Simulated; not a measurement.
# Calculated records

## Simulated STM of Rh(211)

The cell holds 12 atoms: 12 Rh. Cell: a = 2.687 Å, b = 6.582 Å, c = 25.532 Å, α = 90.0°, β = 90.0°, γ = 90.0°. Vacuum lies along c.

```xyz
12
Lattice="2.6870 0.0000 0.0000 0.0000 6.5818 0.0000 0.0000 0.0000 25.5324" Properties=species:S:1:pos:R:3
Rh    1.3435    0.0000    8.5000
Rh    0.0000    4.3879    9.2757
Rh    1.3435    2.1939   10.0513
Rh    0.0000    0.0000   10.8270
Rh    1.3435    4.3620   11.6098
Rh    0.0000    2.1692   12.3963
Rh    1.3435   -0.0076   13.1739
Rh    0.0000    4.3918   13.9198
Rh    1.3435    2.1677   14.7148
Rh    0.0000   -0.0331   15.5792
Rh    1.3435    4.3626   16.2425
Rh    0.0000    2.2001   16.9758
```

```
method                                                              : plane-wave DFT, PBE, built-in PAW; Tersoff-Hamann images (and 1 further level or step)
program                                                             : unnamed code
settings of one run                                                 : cutoff 420 eV, 22×10×1 k-mesh, Fermi-Dirac occupations, smearing width 0.05 eV, surface Rh(211), biases (-0.2, -0.7, -1.5, 0.2, 0.7, 1.5) V, heights (3, 5) Å
cost                                                                : 4 runs, 9 min in all on 4 threads of Arm Neoverse V2, shared host (the runs of this entry)
notes                                                               : The program’s warnings: xc potential rough in thin density. The in-plane cell was held at the value typed in, not relaxed. Spin-orbit coupling is left out, which matters for the bands of elements this heavy.
work function                                                       : 4.87 eV
filled states, sample bias -0.2 V, setpoint the mean density at 3 Å : corrugation 1.0 Å, highest over Rh
filled states, sample bias -0.2 V, setpoint the mean density at 5 Å : corrugation 0.60 Å, highest over Rh
filled states, sample bias -0.7 V, setpoint the mean density at 3 Å : corrugation 1.0 Å, highest over Rh
filled states, sample bias -0.7 V, setpoint the mean density at 5 Å : corrugation 0.61 Å, highest over Rh
filled states, sample bias -1.5 V, setpoint the mean density at 3 Å : corrugation 0.89 Å, highest over Rh
filled states, sample bias -1.5 V, setpoint the mean density at 5 Å : corrugation 0.54 Å, highest over Rh
empty states, sample bias +0.2 V, setpoint the mean density at 3 Å  : corrugation 1.1 Å, highest over Rh
empty states, sample bias +0.2 V, setpoint the mean density at 5 Å  : corrugation 0.66 Å, highest over Rh
empty states, sample bias +0.7 V, setpoint the mean density at 3 Å  : corrugation 1.1 Å, highest over Rh
empty states, sample bias +0.7 V, setpoint the mean density at 5 Å  : corrugation 0.58 Å, highest over Rh
empty states, sample bias +1.5 V, setpoint the mean density at 3 Å  : corrugation 0.96 Å, highest over Rh
empty states, sample bias +1.5 V, setpoint the mean density at 5 Å  : corrugation 0.54 Å, highest over Rh
```

The bright spots lie over Rh in the filled states and over Rh in the empty states, with corrugations from 0.54 to 1.1 Å. Between 3 and 5 Å the density falls as exp(−2κz) with κ from 1.08 to 1.26 Å⁻¹, so the current drops by a factor of 8.7 to 12 per ångström.

[Logs are printed without paths, hosts, clocks, repeated set-up lines and the standing remarks that a program may print on its own settings, such as how far it seeks lower states.]

[Hosts, paths, dates, database ids (printed as entryN), source tags and the programs' standing remarks are cut or masked in the printed files.]
